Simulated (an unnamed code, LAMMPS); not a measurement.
# A ladder of settings on liquid mixture of diethyl ether and H2O at 340 K (219 atoms), part 3 of 3

Aim: see how far forces, energy, pressure and gap of liquid mixture of diethyl ether and H2O at 340 K (219 atoms) move when the settings change, and what each change costs. A setting counts as converged where the r.m.s. difference of forces stays under 1 % of the r.m.s. force.

unnamed code; Kohn-Sham DFT, PBE+D4, PAW (set soft_2), plane waves.

The cell: 36 C, 37 O and 146 H. The network of contacts between molecules at the start is that of the classical potential that made the cell. The density was typed from a rule of thumb and may lie off the real one at this temperature. The Brillouin zone is sampled at Γ only, in a cell whose shortest periodic width is 14 Å.

So far. Step 8 (Support functions low): Forces differ from the reference by 9.3 meV/Å r.m.s., 1.1 % of their size, over a tolerance of 1 %; the energy by -4.5 meV/atom and the pressure by -0.047 GPa. It took 69 s and 12 cycles; the reference's time can't be set against it, since the two runs asked for unlike analyses. Step 9 (Cutoff 500 eV): Forces differ from the reference by 5.3 meV/Å r.m.s., 0.62 % of their size, within a tolerance of 1 %; the energy by -3.0 meV/atom and the pressure by -0.025 GPa.

## (11) The reference in detail (continued)

Electrostatic potential energy in the bc plane at fractional x = 0.130, with atoms of H and C and O within 0.2 Å of it. With pseudopotentials it is smooth inside the atoms' cores, unlike the true potential.

Ten even steps from '0' (-40 eV) to '9' (5 eV), each cell a mean:
```
999999988883001545101789999300499999999
999999998887556202313469999502699999999
999999998999999767888448998506999999999
999999999999999999999999999888999999988
899999999999999999999999999999999999943
899999999999999999999999999999999998745
898645899888999999999999999999999998657
998100687633799999999999999999999994278
999756887411534999999999999999999997589
999999999877855999999999999999999999999
999999999999999999999999999999999999999
999999999999999998999999899999999999999
999976899999999972577875579999999999999
999952689999999986300340048999999999999
999973037788899998401375578999999999999
999874243127899998337899999999999999999
999888883116999999789999999999999999999
999999998713999999999999999999999999999
999999999977999999999999999999999999999
999999999999999999999999999999999999999
999999999999999999779999999999999999999
999999999999857998433363699999999999999
999999999998515999710034699999999999999
999999889885214888743479999866899999999
```
Columns run along b (13.5 Å; values clipped at the 3rd and 97th percentile), rows up along c (13.5 Å). Atoms in or near the plane, at fractional coordinates: H at (0.34, 0.62), H at (0.92, 0.66), H at (0.96, 0.79), C at (0.50, 0.41), H at (0.44, 0.46), C at (0.52, 0.05), C at (0.32, 0.98), H at (0.59, 0.07), H at (0.55, 0.90), H at (0.34, 0.06), H at (0.27, 0.25), H at (0.13, 0.44), O at (0.73, 0.96), H at (0.72, 0.89).

Mean intrinsic-atomic-orbital charges: C -0.33, H +0.25, O -0.68 e. The largest share in the top eV of filled states is O p (81 % of the projected weight), and in the lowest eV of empty states H s (64 % of the projected weight).

## (12) Distances and neighbours

Bonds and neighbours are counted at the geometry of the runs.

Density 0.785 g/cm³, 11.32 Å³ an atom.

Pair distribution functions g(r), in bins of 0.2 Å:

```csv
r (Å),total,H-H,H-O,H-C,O-O,O-C,C-C
0.90,1.17,0.00,5.20,0.00,0.00,0.00,0.00
1.10,4.23,0.00,5.05,14.15,0.00,0.00,0.00
1.30,0.11,0.00,0.00,0.00,0.00,1.96,0.00
1.50,0.64,0.11,0.00,0.00,0.00,4.69,12.04
1.70,1.36,2.62,0.88,0.00,0.00,0.00,0.00
1.90,0.62,0.71,1.34,0.00,0.00,0.00,0.00
2.10,1.25,0.54,1.57,3.00,0.00,0.00,0.00
2.30,0.77,0.88,0.26,0.77,0.00,1.91,1.75
2.50,1.10,1.51,0.89,0.80,0.22,0.49,0.76
2.70,0.81,0.94,0.80,0.45,3.95,0.00,0.00
2.90,0.80,0.89,0.87,0.47,3.25,0.00,0.54
3.10,0.89,1.06,0.90,0.72,1.06,0.39,0.32
3.30,0.95,0.78,1.56,0.83,1.07,0.74,0.00
3.50,0.92,0.93,1.20,0.79,0.46,0.59,0.96
3.70,0.95,0.92,1.11,0.83,0.85,1.14,0.90
3.90,0.98,0.98,0.94,1.12,0.38,0.78,0.99
4.10,1.08,1.18,0.94,0.95,1.02,1.10,1.63
4.30,0.99,1.02,0.87,1.08,1.15,0.92,0.75
4.50,1.04,1.04,1.03,1.04,1.14,1.06,1.21
4.70,1.09,1.14,0.99,1.11,1.43,0.77,1.31
4.90,0.97,0.94,0.96,1.06,1.27,0.92,0.76
5.10,1.01,0.90,1.05,1.17,1.33,0.91,0.94
5.30,1.01,1.01,1.14,0.84,1.49,1.00,0.98
5.50,1.02,0.97,1.17,0.91,1.05,1.01,1.46
5.70,1.02,1.04,1.02,0.95,0.84,1.29,0.98
5.90,1.00,1.02,1.02,1.06,0.87,0.81,0.62
6.10,1.00,1.04,0.92,1.02,0.46,1.25,0.94
6.30,0.97,0.97,0.93,0.98,1.30,0.90,1.04
```

Bonds by pair of elements; cutoffs follow the first minimum of g(r), held within bounds set by covalent radii, and pairs that aren't listed don't count as bonded:

```csv
pair A-B,cutoff (Å),bonds,mean length (Å),spread (Å),shortest (Å),B about A,A about B
H-O,1.21,56,1,0,1,0.384,1.51
H-C,1.34,90,1.09,0.033,1.01,0.616,2.5
O-C,1.73,18,1.41,0.038,1.35,0.486,0.5
C-C,1.85,18,1.51,0.026,1.47,1,1
```

How many atoms have how many bonded neighbours:

```csv
element,mean,1,2,4
C,4,0,0,36
H,1,146,0,0
O,2,0,37,0
```

Hydrogen bonds between water molecules (O–O under 3.5 Å, H–O···O angle under 30°):

```csv
hydrogen bonds to other water,molecules
0,1
1,1
2,13
3,10
4,2
5,1
```

Counting bonds as in the table, all C atoms have 4, all H atoms have 1 and all O atoms have 2 bonded neighbours. The 28 water molecules hold 2.5 hydrogen bonds each to other water on average, with a mean O–O distance of 2.84 Å.

A closer look about C35, which bears the longest force: 10 atoms, nearest first, numbered in the order of the input, with positions taken from that point.

```csv
atom,x,y,z,distance (Å),bonds,intrinsic-atomic-orbital charge (e),Fx,Fy,Fz (eV/Å)
C35,0.00,0.00,0.00,0.00,4,-0.58,-1.77,-0.15,-4.22
H45,0.68,-0.04,0.77,1.03,1,0.22,1.55,-0.67,1.86
H44,-0.85,0.61,0.20,1.07,1,0.19,-0.51,0.82,0.76
H43,0.45,0.47,-0.91,1.12,1,0.18,0.26,0.18,0.79
C34,-0.67,-1.22,-0.67,1.54,4,-0.11,0.97,0.90,-0.18
H41,-1.16,-1.90,-0.03,2.23,1,0.16,-0.81,-0.72,1.34
H42,-0.02,-1.85,-1.26,2.24,1,0.16,1.00,-0.26,-0.13
O33,-1.62,-0.71,-1.61,2.40,2,-0.39,0.40,0.22,0.28
H57,2.19,-1.14,-2.10,3.24,1,0.13,0.19,0.06,-0.08
H206,-1.98,0.94,-2.56,3.37,1,0.38,-0.40,0.79,-0.41
```

The column of bonds counts only the pairs H-O within 1.21 Å, H-C within 1.34 Å, O-C within 1.73 Å, C-C within 1.85 Å; other neighbours, such as metal atoms beside each other in a compound, aren't counted, and periodic images can show an atom twice.

## (13) Results

```
free energy per atom                             : -147.8025 eV/atom
pressure                                         : 0.6038 GPa
r.m.s. force component                           : 0.8541 eV/Å
gap (highest filled to lowest empty level) : 3.8 eV
wall time of the 7 DFT runs                      : 4.7 min
```

In words: Tightening the reference moves its forces by 0.62 % with a cutoff of 500 eV and 0.0011 % with the preset high at the same cutoff, within the tolerance. No finished run tests a denser k-mesh on its own, so convergence there is open. Of the other numerical variants, support functions high (1.1 %), support functions low (1.1 %) and cutoff 350 eV (2.3 %) lie over 1 %. The change to dispersion D3(BJ) moves the forces by 3.7 meV/Å r.m.s. (0.43 %). At 219 atoms the fastest of the runs at a preset level, support functions low, takes roughly 7.1 times the time of plane waves (whose run also made extra analyses, so the like-for-like ratio is larger), in 12 SCF cycles against 10. Differences between support functions and plane waves include what basis error the plane-wave run still has.

Between filled and empty levels lie 3.80 eV (at Γ alone); a semilocal functional tends to put such gaps too low. In a disordered cell it changes from sample to sample and from frame to frame. Counting bonds as in the table, all C atoms have 4, all H atoms have 1 and all O atoms have 2 bonded neighbours. The 28 water molecules hold 2.5 hydrogen bonds each to other water on average, with a mean O–O distance of 2.84 Å.

Caveats: The force components of 0.85 eV/Å r.m.s. hold both thermal displacement and the mismatch between the potential that made the cell and DFT, above all in bond lengths inside molecules. The pressure of a single frame lacks the kinetic term.

Measured cost of this study's runs, whether or not they are used above (H146C36O37, 219 atoms), on shared hosts:

| program | run | level | k-mesh | cutoff | hardware | runs | wall time |
| --- | --- | --- | --- | --- | --- | --- | --- |
| unnamed code | SCF and DOS | PBE+D4 | 1×1×1 | 420 eV | 8 threads of AMD EPYC 9R45 (Zen 5) | 2 | 9.7 to 11 s each |
| unnamed code | SCF and DOS | PBE+D4, high-accuracy support functions | 1×1×1 | 631 eV | 8 threads of AMD EPYC 9R45 (Zen 5) | 1 | 2.7 min |
| unnamed code | SCF and DOS | PBE+D3(BJ) | 1×1×1 | 420 eV | 8 threads of AMD EPYC 9R45 (Zen 5) | 1 | 8.5 s |
| unnamed code | SCF and DOS | PBE+D4 | 1×1×1 | 350 eV | 8 threads of AMD EPYC 9R45 (Zen 5) | 1 | 8.1 s |
| unnamed code | SCF and DOS | PBE+D4, low-accuracy support functions | 1×1×1 | 420 eV | 8 threads of AMD EPYC 9R45 (Zen 5) | 1 | 69 s |
| unnamed code | SCF and DOS | PBE+D4 | 1×1×1 | 500 eV | 8 threads of AMD EPYC 9R45 (Zen 5) | 1 | 12 s |

[Logs are printed without paths, hosts, clocks, repeated set-up lines and the standing remarks that a program may print on its own settings, such as how far it seeks lower states.]

[Hosts, paths, dates, database ids (printed as entryN), source tags and the programs' standing remarks are cut or masked in the printed files.]
